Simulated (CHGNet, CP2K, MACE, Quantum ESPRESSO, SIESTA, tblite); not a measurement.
# How strongly do the parts of twisted 2H-MoTe2/1T-TiSe2 bilayer, 21.79° (42 atoms) bind? Programs compared

Aim: the interaction energy between the parts of twisted 2H-MoTe2/1T-TiSe2 bilayer, 21.79° (42 atoms) at a plane-wave level, and what other programs and methods make of it.

Results are calculated, not measured.

## (1) The structure

The cell holds 42 atoms (7 Mo, 14 Te, 7 Ti and 14 Se), with edges of 9.34, 9.34 and 26.04 Å. Recipe: 2H-MoTe2 (a = 3.52 Å) under 1T-TiSe2 (a = 3.54 Å), bilayer, commensurate cell of 7 unit cells a layer, twist 21.79 deg, both strained to the mean lattice constant; facing planes 3.34 Å apart; 16 Å of vacuum; layers as built, displaced by a Gaussian of 0.01 Å. Regions: layer 1, 21 atoms; layer 2, 21 atoms.

## (2) The reference input

Quantum ESPRESSO 7.5: Kohn-Sham DFT, PBE+D3(BJ), SSSP efficiency 1.3.0 pseudopotentials, plane waves. Its input, pw.in, for the unchanged cell:

```
&control
  calculation = 'scf'
  pseudo_dir = './pseudo'
  outdir = './tmp'
  disk_io = 'none'
  tprnfor = .true.
/
&system
  ibrav = 0
  nat = 42
  ntyp = 4
  ecutwfc = 60
  ecutrho = 480
  nosym = .true.
  occupations = 'smearing'
  smearing = 'fd'
  degauss = 0.003675
  vdw_corr = 'dft-d3'
  dftd3_version = 4
  dftd3_threebody = .false.
/
&electrons
  conv_thr = 2.1e-07
  electron_maxstep = 100
  mixing_beta = 0.2
  mixing_mode = 'local-TF'
  diagonalization = 'david'
/
ATOMIC_SPECIES
Mo 95.950 Mo.upf
Te 127.600 Te.upf
Ti 47.867 Ti.upf
Se 78.971 Se.upf
CELL_PARAMETERS angstrom
9.33950 0.00000 0.00000
-4.66975 8.08824 0.00000
0.00000 0.00000 26.04000
ATOMIC_POSITIONS crystal
Mo 0.19184 0.23856 0.37627
Te 0.23984 0.04840 0.44597
Te 0.23944 0.04814 0.30784
Mo 0.33282 0.66684 0.37609
[... 36 atom lines left out ...]
Se 0.09493 0.47442 0.69270
Se 0.04763 0.24019 0.57409
K_POINTS gamma
```

```console
$ OMP_NUM_THREADS=1 mpirun -np 4 pw.x -in pw.in > output.txt
```

Wall time 17 min (4 MPI ranks of Arm Neoverse V1, shared host); peak memory 5.5 GiB.

It converged with an r.m.s. force component of 0.14 eV/Å.

## (3) Levels of theory

Every level solves the same cells as single points, and levels with atom-centred bases add cells with ghost atoms. CPU time is summed over a level's finished runs, on a host shared with the other runs, so it is rough; the force column is the median over cells of the r.m.s. difference of force components from the reference.

| level | basis or training data | k-points | runs finished | CPU time | peak memory (GiB) | force difference (meV/Å) |
| --- | --- | --- | --- | --- | --- | --- |
| QE, PBE+D3(BJ) | plane waves, SSSP efficiency, 60/480 Ry | Γ | 3 of 3 | 1.6 h | 5.5 | reference |
| CP2K double zeta, PBE+D3(BJ) | DZVP-MOLOPT-SR, GTH-PBE potentials, 800 Ry | Γ | 5 of 5 | - | - | 34 |
| CP2K double zeta, LDA | DZVP-MOLOPT-SR, GTH-PADE potentials, 800 Ry | Γ | 5 of 5 | - | - | 194 |
| CP2K double zeta, RPBE+D3(BJ) | DZVP-MOLOPT-SR, GTH-PBE potentials, 800 Ry | Γ | 5 of 5 | - | - | 432 |
| tblite GFN1-xTB | tight binding with its own dispersion term | Γ | 3 of 3 | - | - | 303 |
| CHGNet 0.3.0 | trained on PBE(+U) plane-wave data | - | 3 of 3 | - | - | 75 |
| MACE MPA-0 medium | trained on PBE(+U) plane-wave data | - | 3 of 3 | - | - | 69 |

The reference's own r.m.s. force component runs from 94 to 161 meV/Å over these cells.

## (4) Interaction energy

Whole cell less its two parts, each frozen at its place in the whole and solved in the same cell at the same level, so that each level's energy zero cancels. The face is 75.54 Å²; the nearest atoms of the two parts stand 3.41 Å apart. Counterpoise: each part solved again with the other's basis functions left in place, without its atoms.

```csv
level,interaction (eV),per area (meV/Å²),with counterpoise (meV/Å²),pairwise dispersion term (meV/Å²),the rest (meV/Å²),"net force on the upper part, outwards (eV/Å)"
"QE, PBE+D3(BJ)",-2.079,-27.5,-,-31.8,4.3,-0.01
"CP2K double zeta, PBE+D3(BJ)",-2.117,-28.0,-26.7,-31.6,3.6,0.10
"CP2K double zeta, LDA",-0.815,-10.8,-9.3,-,-,0.27
"CP2K double zeta, RPBE+D3(BJ)",-3.221,-42.6,-41.3,-55.3,12.7,-2.38
tblite GFN1-xTB,-1.901,-25.2,-,-,-,-1.59
CHGNet 0.3.0,-0.175,-2.3,-,-,-,0.47
MACE MPA-0 medium,0.008,0.1,-,-,-,0.98
```

The rest is the uncorrected interaction less the dispersion term. Worked for the reference: -37817.3897 eV for the whole, less -18123.4176 and -19691.8935 eV for the parts, leaves -2.0786 eV; over 75.54 Å² that is -27.5 meV/Å², or -0.44 J/m².

## (5) Outcome

With plane waves (PBE+D3(BJ)) the parts bind by 27.5 meV/Å² at this geometry: the dispersion term gives -31.8 and the rest 4.3 meV/Å². CP2K double zeta, PBE+D3(BJ) gives -28.0 meV/Å²; counterpoise takes 1.3 off the binding and leaves -26.7, both within 1 meV/Å² of the reference. CP2K double zeta, PBE+D3(BJ) shares the reference's dispersion term within 1 meV/Å², so agreement with it tests only the rest.

Other functionals: CP2K double zeta, LDA -10.8 (-9.3 with counterpoise) and CP2K double zeta, RPBE+D3(BJ) -42.6 (-41.3 with counterpoise) meV/Å², to be set against -28.0 (-26.7 with counterpoise) for PBE+D3(BJ) in the same program and basis. The learned potentials give -2.3 (CHGNet 0.3.0) and 0.1 (MACE MPA-0 medium) meV/Å². They carry no dispersion term, so the fair yardstick is the reference without it, 4.3 meV/Å². tblite GFN1-xTB gives -25.2 meV/Å², 0.91 times the reference.

**Limits.** The parts are frozen, so their deformation isn't counted. Without counterpoise, atom-centred bases tend to overbind, since each part borrows the other's functions; counterpoise can overcorrect a small basis. The parts also feel their periodic images across the vacuum, and no dipole correction is made. No level relaxed the geometry, so these aren't equilibrium binding energies. The reference has no spin polarisation, so moments on Ti can't form in it, and no Hubbard term. The reference samples only Γ, in a cell whose shortest periodic width is 8 Å. Spin–orbit coupling is left out, which matters for the levels of the heavy elements. The reference isn't exact: its cutoffs and mesh weren't converged further here. The learned potentials mimic data converged in k, so the sampling error of the reference's coarse mesh counts against them here, while programs on the same mesh share it. CP2K warns in some runs that its smearing reaches the highest orbitals computed, so too few empty orbitals were added. Where levels are smeared, the DFT runs use Fermi–Dirac occupations at 580 K (0.05 eV), and energies are free energies.

[Logs are printed without paths, hosts, clocks, repeated set-up lines and the standing remarks that a program may print on its own settings, such as how far it seeks lower states.]

[Hosts, paths, dates, database ids (printed as entryN), source tags and the programs' standing remarks are cut or masked in the printed files.]
